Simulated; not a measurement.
# Charge state +2 of V_N-V_Al in AlN (F-43m)

Wanted: the geometry of V_N-V_Al at charge +2 in AlN (F-43m), and the states that it brings. We take a cell of 54 host atoms with 1 N and 1 Al taken out.

Calculated with an electronic-structure code; plane-wave PAW DFT, r2SCAN, HSE06 and PBE0; relaxation and single points of a defect supercell at fixed charge in a uniform background.

This is a report of a sequence of runs, with most program output left out.

**1. The structure**

The cell holds 52 atoms: 26 Al and 26 N. Cell: a = 9.269 Å, b = 9.269 Å, c = 9.269 Å, α = 60.0°, β = 60.0°, γ = 60.0°. It derives from AlN (space group F-43m). Nearest the centre at fractional (0.375, 0.375, 0.542): N28 at 2.38 Å, N12 at 2.38 Å, N24 at 2.38 Å, Al31 at 2.38 Å, Al43 at 2.38 Å, Al27 at 2.38 Å, Al33 at 3.23 Å, Al45 at 3.23 Å. The cell carries charge +2.

Structure file:

```xyz
52
Lattice="0.0000 6.5542 6.5542 6.5542 0.0000 6.5542 6.5542 6.5542 0.0000" Properties=species:S:1:pos:R:3 pbc="T T T"
Al    0.0000    0.0000    0.0000
N     1.0924    1.0924    1.0924
Al    2.1847    2.1847    0.0000
N     3.2771    3.2771    1.0924
Al    4.3695    4.3695    0.0000
N     5.4618    5.4618    1.0924
Al    2.1847    0.0000    2.1847
N     3.2771    1.0924    3.2771
Al    4.3695    2.1847    2.1847
N     5.4618    3.2771    3.2771
Al    6.5542    4.3695    2.1847
N     7.6466    5.4618    3.2771
Al    4.3695    0.0000    4.3695
N     5.4618    1.0924    5.4618
Al    6.5542    2.1847    4.3695
N     7.6466    3.2771    5.4618
Al    8.7389    4.3695    4.3695
N     9.8313    5.4618    5.4618
Al    0.0000    2.1847    2.1847
N     1.0924    3.2771    3.2771
Al    2.1847    4.3695    2.1847
N     3.2771    5.4618    3.2771
Al    4.3695    6.5542    2.1847
N     5.4618    7.6466    3.2771
Al    2.1847    2.1847    4.3695
N     3.2771    3.2771    5.4618
Al    4.3695    4.3695    4.3695
N     7.6466    7.6466    5.4618
Al    4.3695    2.1847    6.5542
N     5.4618    3.2771    7.6466
Al    6.5542    4.3695    6.5542
N     7.6466    5.4618    7.6466
Al    8.7389    6.5542    6.5542
N     9.8313    7.6466    7.6466
Al    0.0000    4.3695    4.3695
N     1.0924    5.4618    5.4618
Al    2.1847    6.5542    4.3695
N     3.2771    7.6466    5.4618
Al    4.3695    8.7389    4.3695
N     5.4618    9.8313    5.4618
Al    2.1847    4.3695    6.5542
N     3.2771    5.4618    7.6466
Al    4.3695    6.5542    6.5542
N     5.4618    7.6466    7.6466
Al    6.5542    8.7389    6.5542
N     7.6466    9.8313    7.6466
Al    4.3695    4.3695    8.7389
N     5.4618    5.4618    9.8313
Al    6.5542    6.5542    8.7389
N     7.6466    7.6466    9.8313
Al    8.7389    8.7389    8.7389
N     9.8313    9.8313    9.8313
```

The host's dielectric constants go in as inputs: 4.64 for the electrons alone, 8.51 with the ions, computed on the host (DFPT, PBEsol, on the r2SCAN cell), and a cell off the functional's own equilibrium shifts the ionic part.

The cell's shortest repeat is 9.3 Å.

**2. Relaxing the atoms, r2SCAN**

Each atom starts 0.05 Å or so off its site in a random direction: a symmetric start keeps its symmetry, and would miss off-centre moves and Jahn–Teller distortions. Forces are taken at one point at (¼, ¼, ¼). The cell holds 2 electrons fewer than the neutral one, with a uniform background that keeps it neutral on the whole.

Input file qp2.relax/input.yaml:

```yaml
crystal:
  lattice:
    - [0.0, 2.18472995, 2.18472995]
    - [2.18472995, 0.0, 2.18472995]
    - [2.18472995, 2.18472995, 0.0]
  atoms:
    - { symbol: Al, position: [0.0, 0.0, 0.0] }
    - { symbol: "N", position: [0.25, 0.25, 0.25] }
  supercell: [3, 3, 3]
  defects: [{ vacancy: 27 }, { vacancy: 28 }]
total_charge: 2
basis:
  ecutwfc: 500
  xc_grid: 2
hamiltonian:
  xc: r2scan
  pseudopotentials: { kind: paw, paw: { folder: soft_1 } }
kpoints:
  mp_grid: { grid: [1, 1, 1], shift: [0.25, 0.25, 0.25] }
scf:
  occupations: { method: fixed }
  max_iter: 100
output:
  forces: true
  charged_corrections:
    epsilon: 4.64
    static_epsilon: 8.51
    defect_position: [0.375, 0.375, 0.541667]
relax:
  f_tol: 0.02
  max_steps: 60
  random_displacement: { amplitude: 0.05, seed: 3567 }
checkpoint:
  write: "../qp2.relax.run"
  compress: false
  write_wavefunctions: true
  write_every: 100000
```

The run is started by

```
dft run input.yaml --threads 8 --pin off --max-ram 18841MiB --backend cpu --events-out ev --progress --plain --runs-dir out
```

Wall time 36 s (8 threads of Arm Neoverse V2, shared host); peak memory 1.2 GiB.

Relaxation path:

| step | energy less that of the first step (eV) | largest force component (eV/Å) |
| --- | --- | --- |
| 1 | 0.0000 | 2.2797 |
| 2 | -2.4336 | 1.4483 |
| 3 | -3.4601 | 0.8223 |
| 4 | -3.5927 | 0.4771 |
| 5 | -3.6348 | 0.1987 |
| 6 | -3.6481 | 0.0140 |
| 7 | -3.6481 | 0.0135 |

The atoms that moved most (Å, from the sites as typed, ahead of the random displacement, the mean shift of all atoms taken out):

| atom | dx | dy | dz | length |
| --- | --- | --- | --- | --- |
| Al27 | -0.196 | -0.200 | -0.215 | 0.353 |
| Al43 | -0.191 | 0.210 | 0.201 | 0.348 |
| Al31 | 0.211 | -0.181 | 0.181 | 0.331 |
| N24 | -0.205 | 0.151 | -0.184 | 0.314 |
| N28 | 0.135 | 0.084 | 0.130 | 0.205 |
| N12 | 0.099 | -0.091 | -0.066 | 0.150 |
| Al7 | -0.031 | 0.025 | 0.041 | 0.057 |
| Al25 | -0.029 | -0.047 | -0.010 | 0.056 |

The largest force component ends at 0.0135 eV/Å, within the tolerance of 0.02 eV/Å. The energy fell by 3.65 eV, counted from the randomly displaced start.

Neighbours of the ideal centre at the end:

| atom | distance (Å) |
| --- | --- |
| N12 | 2.517 |
| N28 | 2.566 |
| N24 | 2.664 |
| Al31 | 2.680 |
| Al43 | 2.702 |
| Al27 | 2.704 |
| N10 | 3.220 |
| Al17 | 3.221 |
| N38 | 3.224 |
| Al11 | 3.226 |
| N44 | 3.228 |
| Al33 | 3.234 |
| N22 | 3.234 |
| Al45 | 3.236 |
| N16 | 3.239 |
| N32 | 3.248 |

**3. Geometry, HSE06**

A change of functional changes the forces, most of all where a carrier localises, so the structure is relaxed again under HSE06.

Input file qp2.hrelax/input.yaml:

```yaml
crystal:
  checkpoint: "../qp2.relax.run"
  host: checkpoint
total_charge: 2
basis:
  ecutwfc: 420
  xc_grid: 2
hamiltonian:
  xc: hse06
  pseudopotentials: { kind: paw, paw: { folder: soft_1 } }
kpoints:
  mp_grid: { grid: [1, 1, 1], shift: [0.25, 0.25, 0.25] }
scf:
  occupations: { method: fixed }
  max_iter: 100
output:
  forces: true
  charged_corrections:
    epsilon: 4.64
    static_epsilon: 8.51
    defect_position: [0.375, 0.375, 0.541667]
relax:
  f_tol: 0.03
  max_steps: 40
  escape_saddle: false
checkpoint:
  write: "../qp2.hrelax.run"
  compress: false
  write_wavefunctions: true
  write_every: 100000
```

Elapsed: 1.7 min, on 8 threads; peak memory 1.4 GiB.

The steps of the relaxation:

| step | energy less that of the first step (eV) | largest force component (eV/Å) |
| --- | --- | --- |
| 1 | 0.0000 | 0.0958 |
| 2 | -0.0041 | 0.0675 |
| 3 | -0.0053 | 0.0222 |

The atoms that moved most (Å):

| atom | dx | dy | dz | length |
| --- | --- | --- | --- | --- |
| N28 | -0.006 | -0.008 | -0.008 | 0.013 |
| Al43 | -0.007 | 0.006 | 0.008 | 0.012 |
| Al31 | 0.004 | -0.007 | 0.009 | 0.012 |
| Al27 | -0.007 | -0.008 | -0.005 | 0.012 |
| N12 | -0.004 | 0.008 | 0.004 | 0.010 |
| Al23 | -0.003 | -0.004 | -0.003 | 0.006 |
| N24 | 0.001 | -0.005 | 0.002 | 0.005 |

The largest force component ends at 0.0222 eV/Å, within the tolerance of 0.03 eV/Å. The energy fell by 0.01 eV.

The atoms nearest to the centre after the run:

| atom | distance (Å) |
| --- | --- |
| N12 | 2.509 |
| N28 | 2.554 |
| N24 | 2.658 |
| Al31 | 2.692 |
| Al43 | 2.714 |
| Al27 | 2.715 |
| N10 | 3.218 |
| Al17 | 3.220 |
| N38 | 3.223 |
| N44 | 3.227 |
| Al11 | 3.228 |
| N22 | 3.233 |
| Al33 | 3.233 |
| Al45 | 3.234 |
| N16 | 3.236 |
| N32 | 3.247 |

**4. Single point on the relaxed structure**

The relaxed structure is kept and the sampling changed to a 2×2×2 shifted mesh. This run also reports how far each state near the gap is spread.

The sampling is now a 2×2×2 shifted mesh.

Input file qp2.hyb/input.yaml:

```yaml
crystal:
  checkpoint: "../qp2.hrelax.run"
  host: checkpoint
total_charge: 2
basis:
  ecutwfc: 420
  xc_grid: 2
hamiltonian:
  xc: hse06
  pseudopotentials: { kind: paw, paw: { folder: soft_1 } }
kpoints:
  mp_grid: { grid: [2, 2, 2], shift: [0.5, 0.5, 0.5] }
scf:
  occupations: { method: fixed }
  max_iter: 100
output:
  forces: true
  charged_corrections:
    epsilon: 4.64
    static_epsilon: 8.51
    defect_position: [0.375, 0.375, 0.541667]
  eigenvalues: true
  eigenstates: { localisation: true }
  populations: true
checkpoint:
  read: "../qp2.hrelax.run"
  write: "../qp2.hyb.run"
  compress: false
  write_wavefunctions: false
  write_every: 100000
```

It took 4 min on 8 threads; peak memory 7.4 GiB.

Under HSE06 at a 2×2×2 shifted mesh the largest force component on this structure is 0.27 eV/Å, so it isn't at rest in these settings.

From eigenstates.tsv, first k-point; energies on the run's zero. The participation number counts the atoms that a state is spread over, of 52; bands count from 0.

| spin | band | energy (eV) | occupation | participation | largest share on | share |
| --- | --- | --- | --- | --- | --- | --- |
| both | 97 | 5.178 | 2.00 | 24.9 | N50 | 0.09 |
| both | 98 | 5.234 | 2.00 | 23.2 | N28 | 0.09 |
| both | 99 | 5.367 | 2.00 | 12.9 | N12 | 0.18 |
| both | 100 | 5.437 | 2.00 | 26.9 | N28 | 0.07 |
| both | 101 | 5.452 | 2.00 | 24.8 | N28 | 0.08 |
| both | 102 | 6.656 | 2.00 | 4.1 | N28 | 0.45 |
| both | 103 | 7.016 | 0.00 | 4.2 | N24 | 0.36 |
| both | 104 | 8.811 | 0.00 | 8.3 | Al31 | 0.20 |
| both | 105 | 11.046 | 0.00 | 33.6 | Al27 | 0.06 |
| both | 106 | 11.248 | 0.00 | 31.3 | Al3 | 0.07 |
| both | 107 | 11.393 | 0.00 | 34.8 | Al27 | 0.08 |

Under HSE06 at the first k-point of a 2×2×2 shifted mesh, the highest filled state is spread over 4 of 52 atoms, and the lowest empty one, 0.36 eV above it, is spread over 4 of 52 atoms.

Valence electrons by atom (Löwdin), nearest atoms first, with the excess over far atoms of the same element, which can also hold differences between inequivalent host sites (the log counts sites from 0):

| atom | distance from the centre (Å) | electrons | excess |
| --- | --- | --- | --- |
| N12 | 2.51 | 5.830 | -0.176 |
| N28 | 2.55 | 5.873 | -0.134 |
| N24 | 2.66 | 5.801 | -0.206 |
| Al31 | 2.69 | 1.821 | -0.056 |
| Al43 | 2.71 | 1.819 | -0.059 |
| Al27 | 2.71 | 1.818 | -0.059 |
| N10 | 3.22 | 6.016 | 0.009 |
| Al17 | 3.22 | 1.881 | 0.004 |

**5. Single point on the relaxed structure, PBE0**

PBE0 on the same structure is run to see how far the result rests on the functional.

qp2.hyb2/input.yaml, as its differences from qp2.hyb/input.yaml of step 4:

```diff
@@ -8,3 +8,3 @@
 hamiltonian:
-  xc: hse06
+  xc: pbe0
   pseudopotentials: { kind: paw, paw: { folder: soft_1 } }
@@ -22,7 +22,5 @@
   eigenvalues: true
-  eigenstates: { localisation: true }
-  populations: true
 checkpoint:
   read: "../qp2.hrelax.run"
-  write: "../qp2.hyb.run"
+  write: "../qp2.hyb2.run"
   compress: false
```

Run time: 3.3 min. Hardware: 8 threads; peak memory 7.4 GiB; 25 min of CPU time.

Under PBE0 at a 2×2×2 shifted mesh the largest force component on this structure is 0.24 eV/Å, so it isn't at rest in these settings. Filled and empty levels lie 0.71 eV apart.

**6. Results**

| Item | Value |
| --- | --- |
| charge | +2 |
| total moment | none, the run has no spin polarisation |
| energy over the lowest state of this charge, uncorrected | 1.22 eV |
| energy gained in the first finished relaxation of this state as set up | 3.65 eV, from the randomly displaced start |
| largest displacement from the ideal sites (HSE06) | 0.37 Å, counted against the far atoms |
| atoms nearest to the centre (HSE06) | N 2.51, N 2.55, N 2.66, Al 2.69, Al 2.71, Al 2.71 Å |
| highest filled state at the first k-point | spread over 4 of 52 atoms |
| lowest empty state at the first k-point | 0.36 eV above it, spread over 4 of 52 atoms |

At charge +2 the cell relaxes by 3.65 eV from its start (a figure that depends in part on that start) in its first finished relaxation; after the last one (HSE06) atoms stand up to 0.37 Å from the ideal sites; at the first k-point the highest filled state is spread over 4 of 52 atoms and the lowest empty one lies 0.36 eV above it. Another run of this charge, with another spin or start, lies 1.22 eV lower under PBE0 at a 2×2×2 shifted mesh, so this is not the ground state. The energy fell by 3.648 eV from the randomly displaced start; against the sites as typed, Al27 ends farthest off, by 0.35 Å, once the mean shift is taken out. Under HSE06, first to last step the energy falls by 0.005 eV; the largest move, 0.013 Å, is that of N28. Under HSE06 at a 2×2×2 shifted mesh the largest force component on this structure is 0.27 eV/Å, so it isn't at rest in these settings. Keep in mind: the structures are those of HSE06; force components of up to 0.24 eV/Å remain in a run at the final settings.

[Logs are printed without paths, hosts, clocks, repeated set-up lines and the standing remarks that a program may print on its own settings, such as how far it seeks lower states.]

[Hosts, paths, dates, database ids (printed as entryN), source tags and the programs' standing remarks are cut or masked in the printed files.]

[A defect's name tells the site on which it was built; relaxed atoms can leave that site.]

[For some hosts the program warned that the k-mesh of the response run may be too coarse for force constants and the static dielectric constant; such warnings are not shown here.]
